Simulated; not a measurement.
**How fast states decay through KRb2Na2Cl5**

Aim: relax a made-up compound, KRb2Na2Cl5, and see how good a tunnel barrier it would be. It is built by putting Rb for part of the Na in the KNa4Cl5 structure of space group Immm, with the volume rescaled by atomic radii. The parent structure comes from the Materials Project.

Main program and level: unnamed code; r2SCAN DFT, plane waves, PAW files, in the first sound run; inputs show where later runs differ.

The structure was built from a prototype and need not be the compound's stable phase.

**1. The structure**

Symmetry: Imm2, No. 44, orthorhombic system. Conventional cell: a = 4.237 Å, b = 6.115 Å, c = 21.433 Å, α = 90.00°, β = 90.00°, γ = 90.00°. K has 6 Cl at 3.06 to 3.20 Å nearest. Nearest to Na lie 6 Cl at 2.95 to 3.07 Å. Nearest to Na lie 6 Cl at 2.90 to 3.06 Å. Nearest to Rb lie 6 Cl at 2.90 to 3.06 Å. Nearest to Rb lie 6 Cl at 2.95 to 3.07 Å. Nearest to Cl lie 4 Rb at 2.90 to 3.06 Å and 2 K at 3.20 Å. It derives from KNa4Cl5. Rb for part of the Na in the KNa4Cl5 structure of space group Immm. Farther neighbours and most contacts between anions are not listed.

**2. Relaxing the new crystal**

The substituted atoms don't fit the parent's cell, so cell and atoms relax together. A small smearing keeps the run stable in case the gap closes on the way.

input.yaml reads:

```yaml
crystal:
  lattice:
    - [-2.1183142246, 3.057340662, 10.7167081782]
    - [2.1183142246, -3.057340662, 10.7167081782]
    - [2.1183142246, 3.057340662, -10.7167081782]
  atoms:
    - { symbol: K, position: [0.0, 0.0, 0.0] }
    - { symbol: Na, position: [0.60340797, 0.60340797, 0.0] }
    - { symbol: Na, position: [0.20469294, 0.20469294, 0.0] }
    - { symbol: Rb, position: [0.79530706, 0.79530706, 0.0] }
    - { symbol: Rb, position: [0.39659203, 0.39659203, 0.0] }
    - { symbol: Cl, position: [0.88803355, 0.38803355, 0.5] }
    - { symbol: Cl, position: [0.69906592, 0.19906592, 0.5] }
    - { symbol: Cl, position: [0.30093408, 0.80093408, 0.5] }
    - { symbol: Cl, position: [0.5, 0.0, 0.5] }
    - { symbol: Cl, position: [0.11196645, 0.61196645, 0.5] }
kpoints:
  mp_grid: { grid: [6, 6, 6] }
scf:
  occupations: { method: gaussian, width: 0.03 }
hamiltonian:
  xc: r2scan
output:
  forces: true
  stress: true
relax:
  f_tol: 0.02
  max_steps: 60
  cell: {}
```

Run with:

```bash
$ dft run input.yaml --threads 2 --pin off --max-ram 4096MiB --backend cpu --events-out ev --progress --plain --runs-dir out
```

Numbers of over 12 decimals in the logs are rounded to 6 here.

The program printed:

```text
basis.fft_grid_basis auto: the FFT boxes are laid along the combinations [[1, 0, 1], [0, 1, 1], [0, 0, 1]] of the cell's own vectors, 6.115, 4.237 and 11.344 Å long. The dense box has 45×32×90 points. Along the cell's own vectors, as sized, it would have 90×90×90, 5.62 times as many. Of the 4 symmetry operations that the crystal satisfies within crystal.symmetry.tolerance (time reversal apart; of a slab, those that k [...]
Engine: dft, aarch64-unknown-linux-gnu
Pseudopotentials: kind: paw
Pseudopotential: K, paw, valence charge 9, recommended cutoff 500 eV (meta_gga), K.paw
Pseudopotential: Na, paw, valence charge 9, recommended cutoff 500 eV (meta_gga), Na.paw
Pseudopotential: Rb, paw, valence charge 9, recommended cutoff 500 eV (meta_gga), Rb.paw
Pseudopotential: Cl, paw, valence charge 7, recommended cutoff 500 eV (meta_gga), Cl.paw
Functional definition: r2SCAN
  parameter k0 = 0.174
  parameter k1 = 0.065
  parameter a1 = 4.9479
  exchange = r2scan_x(k0 = k0, k1 = k1, a1 = a1)
  correlation = r2scan_c
Crystal: 10 atoms, lattice volume = 277.623 Å³
Basis set: ecut = 500 eV, 7047 PW (Γ), FFT grids on a1+a3, a2+a3, a3, exchange–correlation on 180×128×360 points (64 copies of the dense FFT grid, shifted against one another)
Bands: 50, of which v1, the nominal top of the filled ones, is band 40 counted from 1 (39 counted from 0)
Symmetry: 4 space group operations
Space group: Imm2 (ITA 44), of the structure as read, at distance tolerance 6.5e-5 Å
k-points: 46 of 216 (time reversal used)
Non-local potential: K, projectors of the file, l = 0: 3, l = 1: 2, l = 2: 2
Non-local potential: Na, projectors of the file, l = 0: 3, l = 1: 2, l = 2: 1
Non-local potential: Rb, projectors of the file, l = 0: 3, l = 1: 2, l = 2: 2
Non-local potential: Cl, projectors of the file, l = 0: 2, l = 1: 2, l = 2: 2
PAW form: soft (Blöchl's): semilocal exchange-correlation on the pseudo side does not see the compensation charge
PAW frozen core: K, regenerated for the run's functional (the file was generated under x = pbe(κ = 0.804, μ = 0.219515), c = pbe(β = 0.066725))
PAW frozen core: Na, regenerated for the run's functional (the file was generated under x = pbe(κ = 0.804, μ = 0.219515), c = pbe(β = 0.066725))
PAW frozen core: Rb, regenerated for the run's functional (the file was generated under x = pbe(κ = 0.804, μ = 0.219515), c = pbe(β = 0.066725))
PAW frozen core: Cl, regenerated for the run's functional (the file was generated under x = pbe(κ = 0.804, μ = 0.219515), c = pbe(β = 0.066725))
PAW one-centre angular grid: K, 302 points (default); XC on 160 Gauss nodes
PAW one-centre angular grid: Na, 302 points (default); XC on 339 of its mesh's 2595 points in the sphere
PAW one-centre angular grid: Rb, 302 points (default); XC on 160 Gauss nodes
PAW one-centre angular grid: Cl, 302 points (default); XC on 160 Gauss nodes
Initial density: superposition of atomic densities (neutral atoms: chi_scale 0, normalization atom), corrected by the library's trained network
Initial wavefunctions: pseudopotential atomic-orbital guess
Functional: x = r2scan, c = r2scan; τ floored in thin density (d = 2e-4 eV/Å³)
SCF iter   1: F=—  HF=-16513.767486 eV  |F-HF|=—  |Δ(HF+E_count)|=         —  Δρ=5.16e-3  dr2=4.08e-2  dr2_τ=1.24e-2  ethr=1.77e-3  ⟨swp⟩=11.0  Hψ=11145  notcnv=0  defer=16
preconditioner: auto → Resta (q_TF=auto, 2.217 Å⁻¹)  ε∞=2.5  [insulator: Δε(μ)=5.617 eV  Ē_g=13.703 eV  σ=0.030 eV  W_gap=1.00  n_scr=56 (ndim 8)  ℏωp=17.0 eV  f_vac=0.068  D(μ)=0.00/eV (n_scr^D=0)  ε∞_Penn≈2.5]
SCF iter   2: F=—  HF=-16513.857814 eV  |F-HF|=—  |Δ(HF+E_count)|=   9.03e-2  Δρ=2.21e-3  dr2=6.61e-3  dr2_τ=7.26e-4  ethr=5.10e-5  ⟨swp⟩=3.2  Hψ=5174  notcnv=0  defer=134
SCF iter   3: F=—  HF=-16513.857725 eV  |F-HF|=—  |Δ(HF+E_count)|=   8.94e-5  Δρ=5.89e-4  dr2=5.76e-4  dr2_τ=6.02e-5  ethr=8.26e-6  ⟨swp⟩=2.1  Hψ=4336  notcnv=0  defer=88
automatic band count: iteration 3 solves 49 bands in place of 50: the levels show a gap, and the empty bands left out lie too high to hold charge; the band table lists the bands solved (type scf.n_extra_bands for more)
SCF iter   4: F=—  HF=-16513.857836 eV  |F-HF|=—  |Δ(HF+E_count)|=   1.11e-4  Δρ=6.69e-5  dr2=1.39e-5  dr2_τ=3.52e-6  ethr=7.20e-7  ⟨swp⟩=2.0  Hψ=3189  notcnv=0  defer=88
SCF iter   5: F=—  HF=-16513.857881 eV  |F-HF|=—  |Δ(HF+E_count)|=   4.42e-5  Δρ=1.83e-5  dr2=1.04e-6  dr2_τ=1.26e-7  ethr=1.74e-8  ⟨swp⟩=2.0  Hψ=3402  notcnv=0  defer=88
SCF iter   6: F=—  HF=-16513.857881 eV  |F-HF|=—  |Δ(HF+E_count)|=   6.24e-7  Δρ=5.31e-6  dr2=1.14e-7  dr2_τ=1.50e-8  ethr=1.25e-10  ⟨swp⟩=5.0  Hψ=9278  notcnv=0
SCF iter   7: F=-16513.857881 eV  HF=-16513.857881 eV  |F-HF|=2.63e-9  |Δ(HF+E_count)|=   3.28e-8  Δρ=1.09e-6  dr2=3.48e-9  dr2_τ=2.05e-10  ethr=1.25e-10  ⟨swp⟩=4.0  Hψ=6923  notcnv=0
SCF 1 converged in 7 iterations: F = -16513.857881 eV  dr2 = 3.48e-9
  greatest PAW one-centre occupation: 1.000 electrons in one spin orbital (limit 2), on the Na atom at site 2 (counted from 0), in its partial waves of l = 0
relax step   1: F+E_penalty+E_count = -16513.85788119 eV  Δ(F+E_penalty+E_count) = +0.000e0 eV  max|allowed force component| = 1.234e0 eV/Å  Δτ_max = 0.0000 Å  P = +2.690 GPa  Ω = 277.623 Å³  (7 SCF iters, dr2 threshold 1.00e-7 eV, accepted)
Crystal: 10 atoms, lattice volume = 291.123 Å³
Basis set: ecut = 500 eV, 7387 PW (Γ), FFT grids on a1+a3, a2+a3, a3, exchange–correlation on 180×128×360 points (64 copies of the dense FFT grid, shifted against one another)
Initial density: handed on by an earlier stage of this run
Initial wavefunctions: those handed on with the density
iter 1 solved again at ethr=1.15e-4 eV; its pass at ethr=3.10e-3 eV (dr2=9.22e-2 eV) is discarded
SCF iter   1: F=—  HF=-16513.829782 eV  |F-HF|=—  |Δ(HF+E_count)|=         —  Δρ=5.91e-3  dr2=9.51e-2  dr2_τ=1.77e0  ethr=1.15e-4  ⟨swp⟩=1.9  Hψ=10250  notcnv=0
automatic band count: iteration 1 solves 46 bands in place of 50: the levels show a gap, and the empty bands left out lie too high to hold charge; the band table lists the bands solved (type scf.n_extra_bands for more)
preconditioner: auto → Resta (q_TF=auto, 2.200 Å⁻¹)  ε∞=2.6  [insulator: Δε(μ)=5.420 eV  Ē_g=12.945 eV  σ=0.030 eV  W_gap=1.00  n_scr=56 (ndim 8)  ℏωp=16.6 eV  f_vac=0.081  D(μ)=0.00/eV (n_scr^D=0)  ε∞_Penn≈2.6]
SCF iter   2: F=—  HF=-16514.516590 eV  |F-HF|=—  |Δ(HF+E_count)|=   6.87e-1  Δρ=3.09e-3  dr2=2.63e-2  dr2_τ=1.62e-3  ethr=1.15e-4  ⟨swp⟩=3.8  Hψ=4568  notcnv=0
[...]
automatic band count: iteration 1 solves 46 bands in place of 50: the levels show a gap, and the empty bands left out lie too high to hold charge; the band table lists the bands solved (type scf.n_extra_bands for more)
preconditioner: auto → Resta (q_TF=auto, 2.195 Å⁻¹)  ε∞=2.6  [insulator: Δε(μ)=5.442 eV  Ē_g=13.005 eV  σ=0.030 eV  W_gap=1.00  n_scr=56 (ndim 8)  ℏωp=16.5 eV  f_vac=0.077  D(μ)=0.00/eV (n_scr^D=0)  ε∞_Penn≈2.6]
SCF iter   2: F=—  HF=-16514.674845 eV  |F-HF|=—  |Δ(HF+E_count)|=   6.09e-2  Δρ=3.72e-3  dr2=2.84e-2  dr2_τ=2.87e-3  ethr=1.81e-4  ⟨swp⟩=3.5  Hψ=4536  notcnv=0
SCF iter   3: F=—  HF=-16514.668700 eV  |F-HF|=—  |Δ(HF+E_count)|=   6.15e-3  Δρ=8.12e-4  dr2=2.31e-3  dr2_τ=3.55e-4  ethr=3.55e-5  ⟨swp⟩=2.9  Hψ=4429  notcnv=0  defer=1
SCF iter   4: F=—  HF=-16514.668599 eV  |F-HF|=—  |Δ(HF+E_count)|=   1.01e-4  Δρ=2.80e-4  dr2=3.82e-4  dr2_τ=1.06e-5  ethr=2.89e-6  ⟨swp⟩=2.0  Hψ=3392  notcnv=0  defer=1
SCF iter   5: F=—  HF=-16514.668666 eV  |F-HF|=—  |Δ(HF+E_count)|=   6.74e-5  Δρ=6.13e-5  dr2=1.76e-5  dr2_τ=1.56e-6  ethr=4.78e-7  ⟨swp⟩=2.0  Hψ=3725  notcnv=0  defer=3
SCF iter   6: F=—  HF=-16514.668668 eV  |F-HF|=—  |Δ(HF+E_count)|=   1.42e-6  Δρ=1.42e-5  dr2=1.97e-6  dr2_τ=1.11e-7  ethr=2.21e-8  ⟨swp⟩=2.0  Hψ=3171  notcnv=0  defer=3
SCF iter   7: F=-16514.668667 eV  HF=-16514.668667 eV  |F-HF|=1.13e-10  |Δ(HF+E_count)|=   3.17e-7  Δρ=4.38e-6  dr2=7.71e-8  dr2_τ=7.81e-9  ethr=1.25e-9  ⟨swp⟩=4.2  Hψ=7629  notcnv=0
SCF 3 converged in 7 iterations: F = -16514.668667 eV  dr2 = 7.71e-8
  greatest PAW one-centre occupation: 1.000 electrons in one spin orbital (limit 2), on the Na atom at site 1 (counted from 0), in its partial waves of l = 0
relax step   3: F+E_penalty+E_count = -16514.66866742 eV  Δ(F+E_penalty+E_count) = -1.588e-1 eV  max|allowed force component| = 8.724e-2 eV/Å  Δτ_max = 0.1550 Å  P = +0.081 GPa  Ω = 294.760 Å³  energy of the carried Pulay correction = -1.603e-3 eV  (7 SCF iters, dr2 threshold 1.00e-6 eV, accepted)
[...]
relax step   4: F+E_penalty+E_count = -16514.68338285 eV  Δ(F+E_penalty+E_count) = -1.472e-2 eV  max|allowed force component| = 4.222e-2 eV/Å  Δτ_max = 0.0489 Å  P = -0.025 GPa  Ω = 295.625 Å³  energy of the carried Pulay correction = -1.682e-3 eV  (6 SCF iters, dr2 threshold 4.76e-7 eV, accepted)
[...]
relax step   5: F+E_penalty+E_count = -16514.68455074 eV  Δ(F+E_penalty+E_count) = -1.168e-3 eV  max|allowed force component| = 1.655e-2 eV/Å  Δτ_max = 0.0169 Å  P = +0.007 GPa  Ω = 295.410 Å³  energy of the carried Pulay correction = -1.662e-3 eV  (6 SCF iters, dr2 threshold 1.11e-7 eV, accepted)
Basis set: ecut = 500 eV, 7497 PW (Γ), FFT grids on a1+a3, a2+a3, a3, exchange–correlation on 192×128×360 points (64 copies of the dense FFT grid, shifted against one another)
Initial wavefunctions: pseudopotential atomic-orbital guess (no wavefunctions were taken with the density)
iter 1 solved again at ethr=2.66e-7 eV; its pass at ethr=3.10e-3 eV (dr2=2.13e-4 eV) is discarded
SCF iter   1: F=—  HF=-16514.685932 eV  |F-HF|=—  |Δ(HF+E_count)|=         —  Δρ=1.58e-4  dr2=2.92e-6  dr2_τ=1.22e-5  ethr=2.66e-7  ⟨swp⟩=3.9  Hψ=18175  notcnv=0
preconditioner: auto → Resta (q_TF=auto, 2.194 Å⁻¹)  ε∞=2.5  [insulator: Δε(μ)=5.506 eV  Ē_g=13.623 eV  σ=0.030 eV  W_gap=1.00  n_scr=56 (ndim 8)  ℏωp=16.5 eV  f_vac=0.076  D(μ)=0.00/eV (n_scr^D=0)  ε∞_Penn≈2.5]
SCF iter   2: F=—  HF=-16514.686589 eV  |F-HF|=—  |Δ(HF+E_count)|=   6.57e-4  Δρ=8.01e-5  dr2=7.51e-7  dr2_τ=1.21e-5  ethr=3.65e-9  ⟨swp⟩=2.0  Hψ=4140  notcnv=0
SCF iter   3: F=—  HF=-16514.686532 eV  |F-HF|=—  |Δ(HF+E_count)|=   5.68e-5  Δρ=2.84e-6  dr2=1.07e-8  dr2_τ=6.42e-9  ethr=9.38e-10  ⟨swp⟩=2.0  Hψ=4140  notcnv=0
SCF iter   4: F=—  HF=-16514.686532 eV  |F-HF|=—  |Δ(HF+E_count)|=   2.58e-8  Δρ=5.81e-7  dr2=5.55e-10  dr2_τ=3.80e-10  ethr=1.33e-11  ⟨swp⟩=2.0  Hψ=4140  notcnv=0
SCF iter   5: F=-16514.686532 eV  HF=-16514.686532 eV  |F-HF|=7.28e-11  |Δ(HF+E_count)|=   1.26e-9  Δρ=1.38e-7  dr2=3.37e-11  dr2_τ=2.04e-11  ethr=1.00e-12  ⟨swp⟩=5.0  Hψ=8843  notcnv=0
SCF 6 converged in 5 iterations: F = -16514.686532 eV  dr2 = 3.37e-11
relax step   6: F+E_penalty+E_count = -16514.68653236 eV  Δ(F+E_penalty+E_count) = -1.982e-3 eV  max|allowed force component| = 1.655e-2 eV/Å  Δτ_max = 0.0000 Å  P = +0.011 GPa  Ω = 295.410 Å³  stress off target by 4.06e-2 GPa  SCF on the basis re-selected at this cell (its energy is not comparable with the rows above)  (5 SCF iters)
basis re-selected at this cell: Δ(F+E_penalty+E_count) = -1.982e-3 eV, ΔP = +0.004 GPa vs the last step (what re-selecting the basis moved, of the pressure what is left beyond the Pulay correction that the steps carried, after the strain that the cell walked since its last selection, with what the two solves' SCF thresholds leave and, on support functions, any second-order correction that the steps lacked; it is no measure of the basis error at this ecutwfc). The dense FFT grid was sized anew with the basis: this SCF ran on 48×32×90 points, the steps before it on 45×32×90, so part of this shift can come from that change (see relax.cell in the input reference). [rest of the remark cut]
SCF converged after 5 iterations
Free energy (F): -16514.686532 eV
Harris-Foulkes:  -16514.686532 eV  (|F-HF|=7.28e-11)
Internal energy: -16514.686532 eV  (E = F + TS)
E sigma→0 (E₀):  -16514.686532 eV
Fermi energy:    3.437770 eV
--- Per-component energies (eV) ---
  E_band       = -878.601410
  E_kinetic    = 1691.009060
  E_local      = -5749.571815  (includes V_loc(G=0)·N_el)
  E_nonlocal   = 729.989378
  E_hartree    = 1919.089836
  E_xc         = -981.895995
  E_vxc        = -1279.292842  (∫ρ·V_xc dr)
  E_paw        = -9925.935973  (= ΣΔE_a)
  E_vpaw       = -182.929702  (= ΣTr[D̂ρ^β])
  E_aug_tail   = 0.000182  (compensation charges beyond the density's cutoff)
  E_vtau       = 74.014832  (kinetic-family band-sum trace: ∫τ·v_τ [+ j·A + Jᵃ·Aᵃ] dr)
  E_ewald      = -4196.146597
  E_core_change = -1.224608  (= ΣΔE_core)
  E_smearing   = -0.000000  (= −TS)
  E_closure    = -0.000000  (closes the sum)
  Σ components = -16514.686532   (vs F -16514.686532, Δ=0.00e0)
--- Forces (eV/Å), atoms counted from 1 ---
  atom   1  K      0.00000000     0.00000000    -0.00309569
  atom   2  Na     0.00000000     0.00000000    -0.00768908
  atom   3  Na     0.00000000     0.00000000    -0.00707095
  atom   4  Rb     0.00000000     0.00000000     0.00083400
  atom   5  Rb     0.00000000     0.00000000     0.00343751
  atom   6  Cl     0.00000000     0.00000000    -0.00540316
  atom   7  Cl     0.00000000     0.00000000     0.00490554
  atom   8  Cl     0.00000000     0.00000000    -0.00021343
  atom   9  Cl     0.00000000     0.00000000    -0.00230094
  atom  10  Cl     0.00000000     0.00000000     0.01654560
  max |Σ_I F_I| component: 5.06e-5 eV/Å
--- Stress (GPa, compression-positive) ---
        0.003136       0.000000       0.000000
        0.000000      -0.011214       0.000000
        0.000000       0.000000       0.040565
  P = ⅓ Tr σ = 0.0108 GPa (0.108 kbar)
--- Relaxed structure (5 steps of the walk, 5 accepted, 1 SCFs on fresh bases) ---
  F+E_penalty+E_count = -16514.68653236 eV   max|allowed force component| = 1.655e-2 eV/Å   (the final SCF, on the basis selected at the relaxed cell)
  cell:  # Å, volume = 295.4099 Å³
    - [-2.115979, 3.157808, 11.052692]
    - [2.115979, -3.157808, 11.052692]
    - [2.115979, 3.157808, -11.052692]
  atoms:
    - { symbol: K, position: [0.010442, 0.010442, 0.0] }
    - { symbol: Na, position: [0.602622, 0.602622, 0.0] }
    - { symbol: Na, position: [0.193589, 0.193589, 0.0] }
    - { symbol: Rb, position: [0.792889, 0.792889, 0.0] }
    - { symbol: Rb, position: [0.400630, 0.400630, 0.0] }
    - { symbol: Cl, position: [0.906243, 0.406243, 0.500000] }
    - { symbol: Cl, position: [0.684592, 0.184592, 0.5] }
    - { symbol: Cl, position: [0.284387, 0.784387, 0.500000] }
    - { symbol: Cl, position: [0.513756, 0.013756, 0.5] }
    - { symbol: Cl, position: [0.110850, 0.610850, 0.500000] }
```

Wall time 6.2 min (2 threads of Arm Neoverse V1, shared host); peak memory 1.3 GiB; 12 min of CPU time.

Relaxation path:

```
step  energy less that of the first step (eV)  largest force component (eV/Å)  pressure (GPa)  volume (Å³)
   1                                   0.0000                          1.2340            2.69       277.62
   2                                  -0.6520                          0.3911            0.59       291.12
   3                                  -0.8108                          0.0872            0.08       294.76
   4                                  -0.8255                          0.0422           -0.02       295.62
   5                                  -0.8267                          0.0165            0.01       295.41
  6*                                  -0.8287                          0.0166            0.01       295.41
```

Relaxation steps marked * repeat the geometry before them on a plane-wave basis chosen anew for their cell, so energy and pressure can jump there.

Forces are held to the 4 operations that the run works with; a distortion that breaks them can't arise in this run.

```
conventional cell, symmetrised  before   after  change
                         a (Å)   4.237   4.232  -0.1 %
                         b (Å)   6.115   6.316  +3.3 %
                         c (Å)  21.433  22.105  +3.1 %
              volume (Å³/atom)   27.76   29.54  +6.4 %
```

The atoms that moved most (Å, as changes of fractional coordinates times the final cell):

```csv
atom,dx,dy,dz,length
Cl6,0.000,0.000,0.403,0.403
Cl8,0.000,0.000,-0.366,0.366
Cl7,0.000,0.000,-0.320,0.320
Cl9,0.000,0.000,0.304,0.304
Na3,0.000,0.000,-0.245,0.245
K1,0.000,0.000,0.231,0.231
Rb5,0.000,0.000,0.089,0.089
Rb4,0.000,0.000,-0.053,0.053
```

Numbers from this step:

```yaml
free_energy: -16514.6865 eV
fermi_energy: 3.438 eV
pressure: 0.01083 GPa
```

The largest force component on a free atom ends at 0.017 eV/Å.

(Continued in part 2 of 3.)

[Logs are printed without paths, hosts, clocks, repeated set-up lines and the standing remarks that a program may print on its own settings, such as how far it seeks lower states.]

[Hosts, paths, dates, database ids (printed as entryN), source tags and the programs' standing remarks are cut or masked in the printed files.]
